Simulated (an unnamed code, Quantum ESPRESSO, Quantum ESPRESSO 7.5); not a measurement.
**Complex bands of HfO2, fluorite type, lattice constant set to 4.993 Å**

How good a tunnel barrier is HfO2, fluorite type, lattice constant set to 4.993 Å?

Main program and level: Quantum ESPRESSO 7.5; plane-wave DFT, LDA, JTH PAW pseudopotentials (cross-check by the unnamed code with PAW datasets).

Most raw output is cut from this account.

## (1) The starting structure

It takes space group Fm-3m (No. 225, cubic). The conventional cell has a = 4.993 Å, b = 4.993 Å, c = 4.993 Å, α = 90.00°, β = 90.00°, γ = 90.00°. Nearest to Hf lie 8 O at 2.16 Å. Nearest to O lie 4 Hf at 2.16 Å. Farther neighbours and most contacts between anions are not listed.

## (2) Ground state

pwcond needs a cell whose third axis lies along the current and stands perpendicular to the other two.

Input file scf.in:

```
&control
  prefix = 'scf'
  outdir = './out'
  pseudo_dir = './pseudo'
  calculation = 'scf'
  tprnfor = .true.
/
&system
  ibrav = 0
  nat = 6
  ntyp = 2
  ecutwfc = 45
  ecutrho = 360
  occupations = 'fixed'
  nbnd = 28
/
&electrons
  conv_thr = 1e-09
  mixing_beta = 0.6
  electron_maxstep = 120
/
ATOMIC_SPECIES
  Hf  178.4900  Hf.LDA_PW-JTH.UPF
  O   15.9990  O.LDA_PW-JTH.UPF
CELL_PARAMETERS angstrom
  3.53058415846443 0.00000000000000 0.00000000000000
  0.00000000000000 3.53058415846443 0.00000000000000
  0.00000000000000 0.00000000000000 4.99300000000000
ATOMIC_POSITIONS crystal
  Hf  0.000000000000 0.000000000000 0.000000000000
  O   0.500000000000 0.000000000000 0.250000000000
  O   0.000000000000 0.500000000000 0.250000000000
  Hf  0.500000000000 0.500000000000 0.500000000000
  O   0.500000000000 0.000000000000 0.750000000000
  O   0.000000000000 0.500000000000 0.750000000000
K_POINTS automatic
  8 8 6 0 0 0
```

Started as:

```
> OMP_NUM_THREADS=1 mpirun -n 2 pw.x -nk 2 -in scf.in > scf.out
```

Numbers from this step:

| Item | Value |
| --- | --- |
| free energy | -20686.1178 eV |
| valence top, on the run's zero | 13.11 eV |
| conduction bottom, on the run's zero | 16.82 eV |
| gap by band count | 3.706 eV |

The run needed 12 iterations to bring the estimated error under 1e-09 Ry.

## (3) Complex band structure

ikind = 0 solves one period of the crystal for all kz, real and complex, at each energy and k across. ewind and epsproj trim the two-dimensional plane-wave basis; nz1 sets the subslabs.

Input file cbs.in:

```
&inputcond
  outdir = './out'
  prefixl = 'scf'
  band_file = 'cbs'
  ikind = 0
  ewind = 4.0
  epsproj = 1e-05
  nz1 = 7
  energy0 = 7.44
  denergy = -0.24
/
4
  0.00000000 0.00000000 1.00000000
  0.50000000 0.00000000 1.00000000
  0.50000000 0.50000000 1.00000000
  0.25000000 0.00000000 1.00000000
40
```

Started as:

```
> OMP_NUM_THREADS=1 mpirun -n 2 pwcond.x -in cbs.in > cbs.out
```

This step gave:

* peak of the smallest κ at the zone centre: 0.268 Å⁻¹
* energy of the peak at the zone centre: 1.92 eV
* peak of the smallest κ at (1/2, 0): 0.492 Å⁻¹
* peak of the smallest κ at (1/2, 1/2): 0.485 Å⁻¹
* peak of the smallest κ at (1/4, 0): 0.327 Å⁻¹

K across = (0, 0) in the cell's reciprocal vectors; values within 0.0025 1/Å of each other count once, columns are sorted by size at each energy, a dash where no further value was kept. The Im kz of the slowest decaying states by energy, zero at the highest filled level of the SCF mesh:

```csv
energy (eV),decay 1 (Å⁻¹),decay 2 (Å⁻¹),decay 3 (Å⁻¹)
-1.92,0.185,0.808,0.965
-1.68,0.081,0.762,0.95
-1.20,0.635,0.917,1.12
-0.96,0.533,0.9,1.1
-0.72,0.325,0.883,1.08
-0.24,0.143,0.426,0.845
0.00,0.02,0.176,0.498
0.24,0.132,0.201,0.549
0.72,0.217,0.235,0.618
0.96,0.246,0.643,0.734
1.20,0.256,0.269,0.664
1.68,0.267,0.304,0.65
1.92,0.268,0.317,0.617
2.16,0.267,0.329,0.582
2.64,0.254,0.345,0.498
2.88,0.242,0.351,0.446
3.36,0.193,0.302,0.357
3.60,0.141,0.172,0.295
3.84,0.358,0.521,0.746
4.32,0.351,0.433,0.743
4.56,0.052,0.346,0.39
4.80,0.212,0.338,0.35
5.28,0.269,0.317,0.323
5.52,0.223,0.302,0.352
5.76,0.163,0.212,0.285
6.24,0.237,0.387,0.4
6.48,0.202,0.408,0.439
6.72,0.156,0.413,0.481
7.20,0.419,0.543,0.608
7.44,0.421,0.566,0.581
```

K across = (0, 0) in the cell's reciprocal vectors. Re kz of states that move upwards against energy, zero at the highest filled level of the SCF mesh:

```csv
energy (eV),channel 1 (Å⁻¹),channel 2 (Å⁻¹),channel 3 (Å⁻¹),channel 4 (Å⁻¹)
-1.92,-0.435,-0.299,-,-
-1.44,-0.363,-0.226,0.184,0.184
-0.96,-0.285,-0.136,0.428,0.428
-0.48,-0.194,-,-,-
0.00,-,-,-,-
0.48,-,-,-,-
0.96,-,-,-,-
1.44,-,-,-,-
1.92,-,-,-,-
2.40,-,-,-,-
2.88,-,-,-,-
3.12,-,-,-,-
3.60,-,-,-,-
4.08,0.208,0.348,0.363,-
4.56,0.618,-,-,-
5.04,-0.424,-,-,-
5.52,-0.138,-,-,-
6.00,-,-,-,-
6.48,0.226,-,-,-
6.96,0.342,-,-,-
7.44,0.194,0.447,-,-
```

K across = (1/2, 0) in the cell's reciprocal vectors; values within 0.0025 1/Å of each other count once, columns are sorted by size at each energy, a dash where no further value was kept. Table of Im kz of the slowest decaying states by energy, zero at the highest filled level of the SCF mesh:

```csv
energy (eV),decay 1 (Å⁻¹),decay 2 (Å⁻¹),decay 3 (Å⁻¹)
-1.92,0.035,0.041,0.261
-1.68,0.195,0.352,0.355
-1.20,0.325,0.467,-
-0.96,0.365,0.507,1.14
-0.72,0.017,0.03,0.396
-0.24,0.266,0.441,0.59
0.00,0.317,0.458,0.608
0.24,0.357,0.471,0.623
0.72,0.417,0.489,0.642
0.96,0.44,0.494,0.647
1.20,0.46,0.496,-
1.68,0.492,0.495,0.645
1.92,0.491,0.504,0.64
2.16,0.485,0.513,0.633
2.64,0.465,0.518,0.617
2.88,0.45,0.511,0.611
3.36,0.41,0.466,0.609
3.60,0.382,0.426,0.611
3.84,0.346,0.367,0.614
4.32,0.23,0.623,0.646
4.56,0.095,0.584,-
4.80,0.419,0.424,0.634
5.28,0.464,0.647,1.43
5.52,0.19,0.461,-
5.76,0.278,0.45,0.664
6.24,0.378,0.403,0.685
6.48,0.367,0.411,0.696
6.72,0.319,0.437,-
7.20,0.131,0.475,0.727
7.44,0.099,0.487,-
```

K across = (1/2, 1/2) in the cell's reciprocal vectors; values within 0.0025 1/Å of each other count once, columns are sorted by size at each energy, a dash where no further value was kept. Im kz of the slowest decaying states against energy, zero at the highest filled level of the SCF mesh:

```csv
energy (eV),decay 1 (Å⁻¹),decay 2 (Å⁻¹),decay 3 (Å⁻¹)
-1.92,0.407,0.514,-
-1.44,0.193,0.231,0.44
-0.96,0.408,0.416,0.463
-0.48,0.335,0.478,0.512
-0.24,0.092,0.097,0.482
0.00,0.025,0.044,0.485
0.24,0.385,0.486,0.617
0.72,0.483,0.58,0.669
1.20,0.472,0.68,0.712
1.68,0.452,0.744,0.748
2.16,0.42,0.779,0.787
2.64,0.372,0.805,0.817
2.88,0.339,0.817,0.827
3.36,0.235,0.839,0.842
3.84,0.849,0.857,0.875
4.32,0.799,0.849,-
4.80,0.71,0.843,0.885
5.28,0.582,0.831,0.894
5.76,0.381,0.811,0.872
6.00,0.452,0.798,-
6.48,0.524,0.718,0.766
6.96,0.327,0.563,0.689
7.44,0.586,0.655,0.866
```

K across = (1/4, 0) in the cell's reciprocal vectors; values within 0.0025 1/Å of each other count once, columns are sorted by size at each energy, a dash where no further value was kept. Table of Im kz of the slowest decaying states by energy, zero at the highest filled level of the SCF mesh:

```csv
energy (eV),decay 1 (Å⁻¹),decay 2 (Å⁻¹),decay 3 (Å⁻¹)
-1.92,0.092,0.282,0.663
-1.68,0.075,0.625,1.43
-1.44,0.544,1.41,1.76
-1.20,0.182,0.519,0.528
-0.96,0.293,0.577,0.629
-0.72,0.359,0.617,0.678
-0.48,0.088,0.406,0.645
-0.24,0.107,0.156,0.441
0.00,0.178,0.198,0.469
0.24,0.224,0.229,0.492
0.72,0.274,0.287,0.523
0.96,0.289,0.31,0.535
1.20,0.302,0.329,0.543
1.44,0.312,0.344,0.548
1.68,0.32,0.357,0.552
1.92,0.324,0.367,0.552
2.16,0.327,0.375,0.551
2.40,0.327,0.38,0.547
2.64,0.323,0.382,0.54
2.88,0.317,0.382,0.531
3.12,0.306,0.378,0.518
3.36,0.289,0.368,0.501
3.60,0.263,0.351,0.479
3.84,0.223,0.32,0.449
4.08,0.151,0.253,0.407
4.32,0.338,0.599,0.637
4.56,0.158,0.557,0.642
4.80,0.433,0.518,0.617
5.28,0.287,0.459,0.545
5.52,0.038,0.319,0.435
5.76,0.21,0.333,0.412
6.00,0.28,0.336,0.387
6.24,0.325,0.328,0.36
6.48,0.309,0.328,0.358
6.72,0.275,0.289,0.342
6.96,0.213,0.234,0.278
7.20,0.134,0.406,0.551
7.44,0.243,0.409,0.426
```

## (4) Complex bands with pwcond.x, with epsproj = 0.001

How much does a setting matter? One run is repeated with a change.

cbs.w.in, as its differences from the input of step 3:

```diff
@@ -3,6 +3,6 @@
   prefixl = 'scf'
-  band_file = 'cbs'
+  band_file = 'cbs.w'
   ikind = 0
   ewind = 4.0
-  epsproj = 1e-05
+  epsproj = 0.001
   nz1 = 7
```

Started as:

```
> OMP_NUM_THREADS=1 mpirun -n 2 pwcond.x -in cbs.w.in > cbs.w.out
```

The changed values were drawn from a wide range, not chosen for quality; the comparison shows what they did here together.

Beside the run it was changed from:

```csv
quantity,this run,unchanged run,difference
peak of the smallest κ at the zone centre (Å⁻¹),0.269,0.268,0.0010
"peak of the smallest κ at (1/2, 0) (Å⁻¹)",0.491,0.492,-0.0010
"peak of the smallest κ at (1/2, 1/2) (Å⁻¹)",0.484,0.485,-0.0010
```

The physical values in this table move by up to 0.37 %.

## (5) Complex bands with pwcond.x, with kind = 1

Another try, with an input changed as a hurried user might.

cbs.bad.in, as its differences from the input of step 3:

```diff
@@ -3,3 +3,3 @@
   prefixl = 'scf'
-  band_file = 'cbs'
+  band_file = 'cbs.bad'
   ikind = 0
@@ -8,2 +8,3 @@
   nz1 = 7
+  kind = 1
   energy0 = 7.44
```

Started as:

```
> OMP_NUM_THREADS=1 mpirun -n 2 pwcond.x -in cbs.bad.in > cbs.bad.out
```

The program refused the input before any cycle.

A key was misspelt on purpose.

The message: “do_cond (5010): reading inputcond namelist”. The namelist reader stops at a key that the namelist doesn't hold; the line has to be put right or, where the proper key already stands in the input, deleted.

## (6) Cross-check with the unnamed code

A second code with its own PAW datasets, on the same atoms.

Level of this step: plane-wave DFT, LDA, unnamed-code PAW (unnamed code).

Input file input.yaml:

```yaml
crystal:
  lattice:
    - [3.5305841585, 0.0, 0.0]
    - [0.0, 3.5305841585, 0.0]
    - [0.0, 0.0, 4.993]
  atoms:
    - { symbol: Hf, position: [0.0, 0.0, 0.0] }
    - { symbol: O, position: [0.5, 0.0, 0.25] }
    - { symbol: O, position: [0.0, 0.5, 0.25] }
    - { symbol: Hf, position: [0.5, 0.5, 0.5] }
    - { symbol: O, position: [0.5, 0.0, 0.75] }
    - { symbol: O, position: [0.0, 0.5, 0.75] }
kpoints:
  mp_grid: { grid: [8, 8, 6] }
hamiltonian:
  xc: lda
scf:
  occupations: { method: fixed }
  convergence: { dr2_threshold: 1.0e-09 }
output:
  transmission:
    leads: [[0, 0]]
    kpoints: [[0, 0], [0.5, 0], [0.5, 0.5], [0.25, 0]]
    e_range: [-1.92, 7.44]
    de: 0.24
```

Started as:

```
> dft run input.yaml --threads 2 --pin off --max-ram 4096MiB --backend cpu --events-out ev --progress --plain --runs-dir out
```

Elapsed: 10 s, on 2 threads; peak memory 0.44 GiB.

This step gave:

| Item | Value |
| --- | --- |
| free energy | -33185.9704 eV |
| gap by band count | 3.673 eV |
| symmetry operations | 32 |
| slowest decay at the grid energy nearest mid-gap | 0.268 Å⁻¹ |
| peak of the smallest κ at the zone centre | 0.2680 Å⁻¹ |
| peak of the smallest κ at (1/2, 0) | 0.4938 Å⁻¹ |
| peak of the smallest κ at (1/2, 1/2) | 0.4841 Å⁻¹ |
| peak of the smallest κ at (1/4, 0) | 0.3283 Å⁻¹ |
| valence top, on the run's zero | 16.62 eV |

K across = (0, 0) in the cell's reciprocal vectors; values within 0.0025 1/Å of each other count once, columns are sorted by size at each energy, a dash where no further value was kept. Table of Im kz of the slowest decaying states by energy, zero at the highest filled level of the SCF mesh:

```csv
energy (eV),decay 1 (Å⁻¹),decay 2 (Å⁻¹),decay 3 (Å⁻¹)
-1.92,0.161,0.826,0.963
-1.68,0.779,0.947,1.15
-1.20,0.650,0.915,1.11
-0.96,0.546,0.897,1.09
-0.72,0.326,0.880,1.07
-0.24,0.145,0.445,0.842
0.00,0.0191,0.177,0.514
0.24,0.132,0.202,0.562
0.72,0.218,0.236,0.629
0.96,0.246,0.653,0.730
1.20,0.257,0.269,0.673
1.68,0.267,0.304,0.645
1.92,0.268,0.318,0.612
2.16,0.266,0.329,0.576
2.64,0.254,0.346,0.490
2.88,0.241,0.351,0.437
3.36,0.189,0.287,0.358
3.60,0.133,0.142,0.275
3.84,0.357,0.512,0.752
4.32,0.351,0.423,0.748
4.56,0.0935,0.345,0.381
4.80,0.223,0.337,0.341
5.28,0.259,0.315,0.327
5.52,0.210,0.301,0.355
5.76,0.145,0.233,0.282
6.24,0.233,0.398,0.401
6.48,0.197,0.408,0.449
6.72,0.148,0.414,0.489
7.20,0.420,0.549,0.608
7.44,0.422,0.572,0.581
```

K across = (0, 0) in the cell's reciprocal vectors. The Re kz of states that move upwards by energy, zero at the highest filled level of the SCF mesh:

```csv
energy (eV),channel 1 (Å⁻¹),channel 2 (Å⁻¹),channel 3 (Å⁻¹),channel 4 (Å⁻¹)
-1.92,-0.436,-0.298,-,-
-1.44,-0.364,-0.225,0.216,0.216
-1.20,-0.326,-0.183,0.331,0.331
-0.72,-0.612,-0.612,-0.243,-0.0611
-0.48,-0.194,-,-,-
0.00,-,-,-,-
0.24,-,-,-,-
0.72,-,-,-,-
0.96,-,-,-,-
1.44,-,-,-,-
1.92,-,-,-,-
2.16,-,-,-,-
2.64,-,-,-,-
2.88,-,-,-,-
3.36,-,-,-,-
3.60,-,-,-,-
4.08,0.221,0.367,0.380,-
4.56,-0.628,-,-,-
4.80,-0.520,-,-,-
5.28,-0.287,-,-,-
5.52,-0.0950,-,-,-
6.00,0.0596,-,-,-
6.24,0.173,-,-,-
6.72,0.302,-,-,-
6.96,0.356,-,-,-
7.44,0.203,0.460,-,-
```

K across = (1/2, 0) in the cell's reciprocal vectors; values within 0.0025 1/Å of each other count once, columns are sorted by size at each energy, a dash where no further value was kept. The Im kz of the slowest decaying states by energy, zero at the highest filled level of the SCF mesh:

```csv
energy (eV),decay 1 (Å⁻¹),decay 2 (Å⁻¹),decay 3 (Å⁻¹)
-1.92,0.0320,0.267,1.20
-1.44,0.273,0.422,1.17
-0.96,0.364,0.512,1.14
-0.48,0.214,0.420,0.571
-0.24,0.280,0.441,0.594
0.00,0.329,0.457,0.612
0.24,0.367,0.470,0.626
0.72,0.425,0.488,0.644
1.20,0.467,0.495,0.651
1.68,0.494,0.497,0.648
2.16,0.483,0.516,0.636
2.64,0.463,0.519,0.621
2.88,0.448,0.510,0.616
3.36,0.407,0.462,0.614
3.84,0.341,0.358,0.620
4.32,0.219,0.629,0.640
4.80,0.428,0.640,1.46
5.28,0.465,0.653,-
5.76,0.290,0.448,0.670
6.00,0.344,0.427,0.680
6.48,0.361,0.417,0.702
6.96,0.242,0.463,0.724
7.44,0.124,0.491,0.741
```

K across = (1/2, 1/2) in the cell's reciprocal vectors; values within 0.0025 1/Å of each other count once, columns are sorted by size at each energy, a dash where no further value was kept. Im kz of the slowest decaying states against energy, zero at the highest filled level of the SCF mesh:

```csv
energy (eV),decay 1 (Å⁻¹),decay 2 (Å⁻¹),decay 3 (Å⁻¹)
-1.92,0.407,0.454,1.47
-1.44,0.270,0.283,0.440
-0.96,0.425,0.432,0.463
-0.48,0.335,0.477,0.531
-0.24,0.0815,0.481,0.570
0.00,0.0586,0.484,0.604
0.24,0.386,0.485,0.634
0.72,0.481,0.579,0.684
1.20,0.470,0.679,0.726
1.68,0.450,0.743,0.762
2.16,0.417,0.786,0.792
2.64,0.368,0.815,0.818
2.88,0.333,0.826,0.830
3.36,0.225,0.841,0.851
3.84,0.848,0.867,1.13
4.32,0.791,0.849,0.883
4.80,0.701,0.842,0.895
5.28,0.569,0.830,0.903
5.76,0.395,0.810,0.870
6.00,0.460,0.797,0.825
6.48,0.528,0.712,0.764
6.96,0.223,0.565,0.717
7.44,0.588,0.650,0.878
```

K across = (1/4, 0) in the cell's reciprocal vectors; values within 0.0025 1/Å of each other count once, columns are sorted by size at each energy, a dash where no further value was kept. Table of Im kz of the slowest decaying states by energy, zero at the highest filled level of the SCF mesh:

```csv
energy (eV),decay 1 (Å⁻¹),decay 2 (Å⁻¹),decay 3 (Å⁻¹)
-1.92,0.109,0.274,0.653
-1.44,0.483,1.40,-
-0.96,0.301,0.589,0.652
-0.48,0.0981,0.410,0.655
-0.24,0.108,0.162,0.445
0.00,0.179,0.203,0.472
0.24,0.225,0.233,0.494
0.72,0.276,0.288,0.525
1.20,0.305,0.330,0.544
1.68,0.322,0.358,0.552
2.16,0.328,0.375,0.551
2.64,0.324,0.383,0.540
2.88,0.317,0.382,0.530
3.36,0.288,0.367,0.500
3.84,0.219,0.314,0.445
4.32,0.325,0.597,0.641
4.80,0.0818,0.471,0.515
5.28,0.293,0.457,0.538
5.76,0.224,0.335,0.410
6.00,0.289,0.336,0.386
6.48,0.305,0.325,0.363
6.96,0.198,0.226,0.254
7.44,0.258,0.401,0.410
```

## (7) A check by hand

T falls as exp(−2κd). With κ = 0.268 1/Å, 10 Å of barrier pass exp(−2 × 0.268 × 10) = 0.0047 of that channel, interfaces aside.

## (8) Summary of results

- gap on the SCF mesh: 3.71 eV
- smallest κ at mid-gap among the four k points, at the zone centre: 0.268 Å⁻¹
- peak of the smallest κ in the stop band at the zone centre: 0.268 Å⁻¹
- peak of the smallest κ in the stop band at (1/2, 0): 0.492 Å⁻¹
- peak of the smallest κ in the stop band at (1/2, 1/2): 0.485 Å⁻¹
- peak of the smallest κ in the stop band at (1/4, 0): 0.327 Å⁻¹
- energy of the peak at the zone centre, over the highest filled level: 1.92 eV
- peak at the zone centre by the unnamed code: 0.268 Å⁻¹

With a gap of 3.71 eV on the mesh, the smallest κ at mid-gap among the four k points, at the zone centre is 0.268 Å⁻¹ (LDA, JTH PAW). For a barrier with the Fermi level at mid-gap the slowest state found, at the zone centre, loses a factor of ten in probability every 4.3 Å or so. Stop bands away from the zone centre are mostly wider than the gap, so their peaks can lie above the conduction bottom. At the zone centre pwcond's peak is 0.268 and the unnamed code's 0.268 1/Å, 0 % apart. The cell is the a/√2 one, turned by 45°, with two primitive cells, so X along [001] folds onto kz = 0. A semilocal gap is too small, often by a third to a half and by more in narrow-gap crystals, so real barriers decay faster. Spin-orbit coupling is left out; depending on the atoms that carry the levels of interest, it can split and shift them by tenths of an eV to an eV or more.

[Logs are printed without paths, hosts, clocks, repeated set-up lines and the standing remarks that a program may print on its own settings, such as how far it seeks lower states.]

[Hosts, paths, dates, database ids (printed as entryN), source tags and the programs' standing remarks are cut or masked in the printed files.]

[Maps of the electrostatic potential energy from the unnamed code leave out the sawtooth potential of an applied field or a dipole correction, so their vacuum need not be flat; planar profiles and work functions include it.]
